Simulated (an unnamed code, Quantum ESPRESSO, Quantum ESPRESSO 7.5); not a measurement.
## Band edges of honeycomb InAs, 1 layer under strain

Aim: band edges, gap and stiffness of honeycomb InAs, 1 layer under biaxial strain.

Calculated with Quantum ESPRESSO 7.5; plane-wave DFT, PBE, GBRV ultrasoft pseudopotentials (geometry by the unnamed code with PAW datasets; geometry under PBE).

### 1. The structure

The cell holds 2 atoms: 1 As and 1 In. Its edges and angles: a = 4.360 Å, b = 4.360 Å, c = 15.660 Å, α = 90.0°, β = 90.0°, γ = 120.0°. It derives from InAs. Vacuum lies along c.

This sheet is a model structure: its symmetry is held, and its stability is not tested here.

### 2. Geometry from the unnamed code

A relaxation in the unnamed code fixes the structure of this slab for the runs on it.

input.yaml reads:

```yaml
crystal:
  lattice:
    - [4.36, 0.0, 0.0]
    - [-2.18, 3.7758707605, 0.0]
    - [0.0, 0.0, 15.66]
  atoms:
    - { symbol: As, position: [0.6666666667, 0.3333333333, 0.4789272031] }
    - { symbol: In, position: [0.3333333333, 0.6666666667, 0.5210727969] }
kpoints:
  mp_grid: { grid: [6, 6, 1] }
hamiltonian:
  xc: pbe
scf:
  occupations: { method: fermi_dirac, width: 0.05 }
  convergence: { dr2_threshold: 1.0e-08 }
efield:
  axis: 3
  dipole_correction: true
  ramp_position: 0.97
  ramp_width: 0.04
relax:
  f_tol: 0.01
  cell: { fix: [c, alpha, beta] }
output:
  write_potential: true
  write_density: true
  volumetric_format: npy
```

Launch:

```console
$ dft run input.yaml --threads 2 --pin off --max-ram 4096MiB --backend cpu --events-out ev --progress --plain --runs-dir out
```

Numbers of over 12 decimals in the logs are rounded to 6 here.

What it wrote:

```text
Warning: relax.cell: scf.convergence.dr2_threshold = 1e-8 eV is looser than the 2e-10 eV advised for a relaxation that steers and ends on the stress (1e-10 eV for each atom of the cell: 2). What an SCF threshold leaves in a stress goes as its square root, and in the free energy as the threshold itself, and one threshold admits the most on a small cell: [figures from the program's tests cut] Set scf.convergence.dr2_threshold to 2e-10 eV or tighter. The threshold is an SCF's pass mark: one that does not reach it within its budget of iterations ends unconverged, or closes short of it on a stop that the run arms, and scf.convergence.dr2_threshold's page says what that costs each kind of run
Engine: dft, aarch64-unknown-linux-gnu
Pseudopotentials: kind: paw
Pseudopotential: As, paw, valence charge 15, recommended cutoff 420 eV (normal), As.paw
Pseudopotential: In, paw, valence charge 13, recommended cutoff 420 eV (normal), In.paw
Functional definition: PBE
  parameter kappa = 0.804
  parameter beta = 0.066725
  exchange = pbe_x(kappa = kappa, mu = beta*pi^2/3)
  correlation = pbe_c(beta = beta)
Crystal: 2 atoms, lattice volume = 257.807 Å³
Basis set: ecut = 420 eV, 5039 PW (Γ), exchange–correlation on 60×60×216 points (8 copies of the dense FFT grid, shifted against one another)
Bands: 18, of which v1, the nominal top of the filled ones, is band 14 counted from 1 (13 counted from 0)
Symmetry: 6 space group operations
Space group: P3m1 (ITA 156), of the structure as read, at distance tolerance 6.4e-5 Å
k-points: 7 of 36 (time reversal used)
Non-local potential: As, projectors of the file, l = 0: 2, l = 1: 2, l = 2: 3, l = 3: 1
Non-local potential: In, projectors of the file, l = 0: 2, l = 1: 2, l = 2: 2, l = 3: 2
PAW form: soft (Blöchl's): semilocal exchange-correlation on the pseudo side does not see the compensation charge
PAW one-centre angular grid: As, 590 points (default); XC on 64 Gauss nodes
PAW one-centre angular grid: In, 590 points (default); XC on 64 Gauss nodes
Initial density: superposition of atomic densities (neutral atoms: chi_scale 0, normalization atom), corrected by the library's trained network
Initial wavefunctions: pseudopotential atomic-orbital guess
Functional: x = pbe(κ = 0.804, μ = 0.219515), c = pbe(β = 0.066725)
SCF iter   1: F=—  HF=-10453.650201 eV  |F-HF|=—  |Δ(HF+E_count)|=         —  Δρ=1.69e-3  dr2=1.28e-2  ethr=1.77e-3  p=0.070 e·Å  D=4.93e-2 V/Å  ΔV_dip=-0.77 eV  dr2_dipole=3.69e-5  V_vac-E_F(+/−)=4.13/4.90 eV  ⟨swp⟩=6.7  Hψ=712  notcnv=0
efield: sawtooth ramp at fractional position 0.9700 (set: `efield.ramp_position`, or a place that a band, a saddle search or an elastic batch's reference lends), width 0.0400; the density the first Hamiltonian is built on has a dipole p = 0.070 e·Å; the dipole correction subtracts the counter field D = 4.93e-2 V/Å, which shifts the + side's vacuum level by -0.77 eV against the − side's; the planar-averaged density in the ramp window peaks in size at 5.4e-5 e/Å³
preconditioner: auto → Resta (q_TF=auto, 1.885 Å⁻¹)  ε∞=1.5  [insulator: Δε(μ)=0.758 eV  Ē_g=13.590 eV  σ=0.050 eV  W_gap=1.00  n_scr=38 (ndim 8)  ℏωp=9.8 eV  f_vac=0.707  D(μ)=0.00/eV (n_scr^D=0)  ε∞_Penn≈1.5  vacuum switching on, ρ_ref=1.3e-2 e/Å³]
SCF iter   2: F=—  HF=-10453.652291 eV  |F-HF|=—  |Δ(HF+E_count)|=   2.09e-3  Δρ=7.64e-4  dr2=2.91e-3  ethr=4.58e-5  p=0.070 e·Å  D=4.93e-2 V/Å  ΔV_dip=-0.77 eV  dr2_dipole=5.17e-4  V_vac-E_F(+/−)=4.19/4.96 eV  ⟨swp⟩=2.6  Hψ=239  notcnv=0
SCF iter   3: F=—  HF=-10453.653496 eV  |F-HF|=—  |Δ(HF+E_count)|=   1.21e-3  Δρ=4.49e-4  dr2=2.03e-3  ethr=1.04e-5  p=0.086 e·Å  D=6.05e-2 V/Å  ΔV_dip=-0.95 eV  dr2_dipole=2.81e-4  V_vac-E_F(+/−)=4.10/5.05 eV  ⟨swp⟩=2.0  Hψ=217  notcnv=0
SCF iter   4: F=—  HF=-10453.653695 eV  |F-HF|=—  |Δ(HF+E_count)|=   1.99e-4  Δρ=1.46e-4  dr2=6.86e-5  ethr=7.24e-6  p=0.083 e·Å  D=5.81e-2 V/Å  ΔV_dip=-0.91 eV  dr2_dipole=5.38e-6  V_vac-E_F(+/−)=4.14/5.05 eV  ⟨swp⟩=2.1  Hψ=170  notcnv=0
SCF iter   5: F=—  HF=-10453.653813 eV  |F-HF|=—  |Δ(HF+E_count)|=   1.18e-4  Δρ=4.02e-5  dr2=5.77e-6  ethr=2.45e-7  p=0.084 e·Å  D=5.92e-2 V/Å  ΔV_dip=-0.93 eV  dr2_dipole=1.77e-7  V_vac-E_F(+/−)=4.13/5.06 eV  ⟨swp⟩=2.9  Hψ=222  notcnv=0
SCF iter   6: F=—  HF=-10453.653867 eV  |F-HF|=—  |Δ(HF+E_count)|=   5.49e-5  Δρ=9.93e-6  dr2=3.02e-7  ethr=2.06e-8  p=0.084 e·Å  D=5.92e-2 V/Å  ΔV_dip=-0.93 eV  dr2_dipole=1.56e-8  V_vac-E_F(+/−)=4.13/5.06 eV  ⟨swp⟩=2.9  Hψ=204  notcnv=0
SCF iter   7: F=—  HF=-10453.653869 eV  |F-HF|=—  |Δ(HF+E_count)|=   1.24e-6  Δρ=2.43e-6  dr2=1.72e-8  ethr=1.08e-9  p=0.084 e·Å  D=5.91e-2 V/Å  ΔV_dip=-0.93 eV  dr2_dipole=4.16e-10  V_vac-E_F(+/−)=4.13/5.06 eV  ⟨swp⟩=2.9  Hψ=228  notcnv=0
SCF iter   8: F=-10453.653869 eV  HF=-10453.653869 eV  |F-HF|=1.63e-9  |Δ(HF+E_count)|=   4.86e-8  Δρ=7.45e-7  dr2=1.74e-9  ethr=3.57e-11  p=0.084 e·Å  D=5.91e-2 V/Å  ΔV_dip=-0.93 eV  dr2_dipole=1.87e-11  V_vac-E_F(+/−)=4.13/5.06 eV  ⟨swp⟩=8.3  Hψ=738  notcnv=0
SCF 1 converged in 8 iterations: F = -10453.653869 eV  dr2 = 1.74e-9
  greatest PAW one-centre occupation: 0.999 electrons in one spin orbital (limit 2), on the As atom at site 0 (counted from 0), in its partial waves of l = 2
relax step   1: F+E_penalty+E_count = -10453.65386878 eV  Δ(F+E_penalty+E_count) = +0.000e0 eV  max|allowed force component| = 4.199e-3 eV/Å  Δτ_max = 0.0000 Å  P = +0.002 GPa  Ω = 257.807 Å³  fix = [c, alpha, beta]  reactions: c +0.002 GPa  (8 SCF iters, accepted)
Initial density: handed on by an earlier stage of this run
Initial wavefunctions: pseudopotential atomic-orbital guess (no wavefunctions were taken with the density)
iter 1 solved again at ethr=7.93e-8 eV; its pass at ethr=3.10e-3 eV (dr2=2.22e-5 eV) is discarded
SCF iter   1: F=—  HF=-10453.653832 eV  |F-HF|=—  |Δ(HF+E_count)|=         —  Δρ=7.29e-7  dr2=1.70e-9  ethr=7.93e-8  p=0.084 e·Å  D=5.91e-2 V/Å  ΔV_dip=-0.93 eV  dr2_dipole=1.80e-11  V_vac-E_F(+/−)=4.13/5.06 eV  ⟨swp⟩=3.6  Hψ=1038  notcnv=0
efield: sawtooth ramp at fractional position 0.9700 (set: `efield.ramp_position`, or a place that a band, a saddle search or an elastic batch's reference lends), width 0.0400; the density the first Hamiltonian is built on has a dipole p = 0.084 e·Å; the dipole correction subtracts the counter field D = 5.91e-2 V/Å, which shifts the + side's vacuum level by -0.93 eV against the − side's; the planar-averaged density in the ramp window peaks in size at 2.1e-7 e/Å³
eigensolver tolerance schedule: the retry pair's looser diagonalisation over-reported the residual by 13053.95 of it (diagonalisation noise at 0.50 of the residual, at the tolerance the schedule requests for it); recorded, not acted on — ethr = c·dr2/N_el stays at c = 1.0e-1
preconditioner: auto → Resta (q_TF=auto, 1.885 Å⁻¹)  ε∞=1.5  [insulator: Δε(μ)=0.799 eV  Ē_g=13.649 eV  σ=0.050 eV  W_gap=1.00  n_scr=38 (ndim 8)  ℏωp=9.8 eV  f_vac=0.708  D(μ)=0.00/eV (n_scr^D=0)  ε∞_Penn≈1.5  vacuum switching on, ρ_ref=1.4e-2 e/Å³]
SCF iter   2: F=—  HF=-10453.653869 eV  |F-HF|=—  |Δ(HF+E_count)|=   3.70e-5  Δρ=3.65e-7  dr2=4.32e-10  ethr=6.08e-12  p=0.084 e·Å  D=5.91e-2 V/Å  ΔV_dip=-0.93 eV  dr2_dipole=1.25e-11  V_vac-E_F(+/−)=4.13/5.06 eV  ⟨swp⟩=13.3  Hψ=1006  notcnv=0
SCF iter   3: F=-10453.653869 eV  HF=-10453.653869 eV  |F-HF|=4.07e-10  |Δ(HF+E_count)|=  8.88e-10  Δρ=1.83e-7  dr2=1.01e-10  ethr=1.54e-12  p=0.084 e·Å  D=5.91e-2 V/Å  ΔV_dip=-0.93 eV  dr2_dipole=1.48e-13  V_vac-E_F(+/−)=4.13/5.06 eV  ⟨swp⟩=5.0  Hψ=665  notcnv=0
SCF 2 converged in 3 iterations: F = -10453.653869 eV  dr2 = 1.01e-10
relax step   2: F+E_penalty+E_count = -10453.65386878 eV  Δ(F+E_penalty+E_count) = -1.690e-9 eV  max|allowed force component| = 4.199e-3 eV/Å  Δτ_max = 0.0000 Å  P = +0.002 GPa  Ω = 257.807 Å³  fix = [c, alpha, beta]  reactions: c +0.002 GPa  stress off target by 1.65e-3 GPa on what of the cell is left free  SCF on the basis re-selected at this cell (its energy is not comparable with the rows above)  (3 SCF iters)
basis re-selected at this cell: Δ(F+E_penalty+E_count) = -1.690e-9 eV, ΔP = -0.000 GPa vs the last step (what re-selecting the basis moved, of the pressure what is left beyond the Pulay correction that the steps carried, after the strain that the cell walked since its last selection, with what the two solves' SCF thresholds leave and, on support functions, any second-order correction that the steps lacked; it is no m [...]
SCF converged after 3 iterations
Free energy (F): -10453.653869 eV
Harris-Foulkes:  -10453.653869 eV  (|F-HF|=4.07e-10)
Internal energy: -10453.653835 eV  (E = F + TS)
E sigma→0 (E₀):  -10453.653852 eV
Entropy (-TS):   -0.000034 eV (-0.017 meV/atom)
Fermi energy:    -1.950596 eV
Dipole field:    D = 0.059096 V/Å  (p = 0.084196 e·Å, saw-weighted, corrected)
Work function:   Φ+ = 4.1346 eV   Φ− = 5.0601 eV
Levels:          The Fermi level and band energies are counted from a zero that moves with the ramp; work functions are not
--- Per-component energies (eV) ---
  E_band       = -581.202652
  E_kinetic    = 343.861859
  E_local      = -11554.205252  (includes V_loc(G=0)·N_el)
  E_nonlocal   = -303.930433
  E_hartree    = 5589.961626
  E_xc         = -293.284030
  E_vxc        = -176.695475  (∫ρ·V_xc dr)
  E_paw        = -5989.218907  (= ΣΔE_a)
  E_vpaw       = -69.941493  (= ΣTr[D̂ρ^β])
  E_aug_tail   = 0.000035  (compensation charges beyond the density's cutoff)
  E_efield     = 0.002488  (sawtooth field / dipole correction)
  E_vefield    = -0.215146  (∫n·V_field dr)
  E_ewald      = 1753.158779
  E_smearing   = -0.000034  (= −TS)
  E_closure    = -0.000000  (closes the sum)
  Σ components = -10453.653869   (vs F -10453.653869, Δ=0.00e0)
--- Forces (eV/Å), atoms counted from 1 ---
  atom   1  As     0.00000000     0.00000000    -0.00419924
  atom   2  In    -0.00000000    -0.00000000     0.00419926
  max |Σ_I F_I| component: 2.20e-8 eV/Å
--- Stress (GPa, compression-positive) ---
        0.001651      -0.000000       0.000000
       -0.000000       0.001651      -0.000000
        0.000000      -0.000000       0.001775
  P = ⅓ Tr σ = 0.0017 GPa (0.017 kbar)
--- Band table (eV; the first three rows and the last of 7) ---
  k-point 0: bands = [... 10 lower, -12.7128, -4.6123, -2.3844, -2.3844, -1.5855, 0.8492, 2.5814, 2.5955]
  k-point 1: bands = [... 10 lower, -12.5100, -5.0626, -3.4817, -2.7637, -0.3267, 1.0337, 2.2742, 2.8207]
  k-point 2: bands = [... 10 lower, -12.0077, -6.5689, -3.3509, -3.2123, -0.2849, 0.6690, 2.7702, 3.7221]
  k-point 6: bands = [... 10 lower, -11.4976, -7.3460, -4.8969, -2.3861, -0.5706, 2.7387, 3.2760, 3.8178]
--- Relaxed structure (1 steps of the walk, 1 accepted, 1 SCFs on fresh bases) ---
  F+E_penalty+E_count = -10453.65386878 eV   max|allowed force component| = 4.199e-3 eV/Å   (the final SCF, on the basis selected at the relaxed cell)
  cell:  # Å, volume = 257.8074 Å³
    - [4.360000, 0.0, 0.0]
    - [-2.180000, 3.775871, 0.0]
    - [0.0, 0.0, 15.66]
  atoms:
    - { symbol: As, position: [0.666667, 0.333333, 0.4789272031] }
    - { symbol: In, position: [0.333333, 0.666667, 0.5210727969] }
```

Elapsed: 3 s, on 2 threads of Arm Neoverse V2, shared host; peak memory 0.42 GiB.

Little changed from the start: no atom moved by 0.005 Å and no cell edge by 0.1 %.

Numbers from this step:

* free energy: -10453.6539 eV
* Fermi energy: -1.951 eV
* gap by band count: 0.7989 eV
* symmetry operations: 6
* dipole along the normal: 0.08420 e·Å
* vacuum level at the upper face over a Fermi level inside the gap: 4.135 eV
* vacuum level at the lower face over a Fermi level inside the gap: 5.060 eV

(Part 1 of 2 ends here.)

[Logs are printed without paths, hosts, clocks, repeated set-up lines and the standing remarks that a program may print on its own settings, such as how far it seeks lower states.]

[Hosts, paths, dates, database ids (printed as entryN), source tags and the programs' standing remarks are cut or masked in the printed files.]

[Maps of the electrostatic potential energy from the unnamed code leave out the sawtooth potential of an applied field or a dipole correction, so their vacuum need not be flat; planar profiles and work functions include it.]
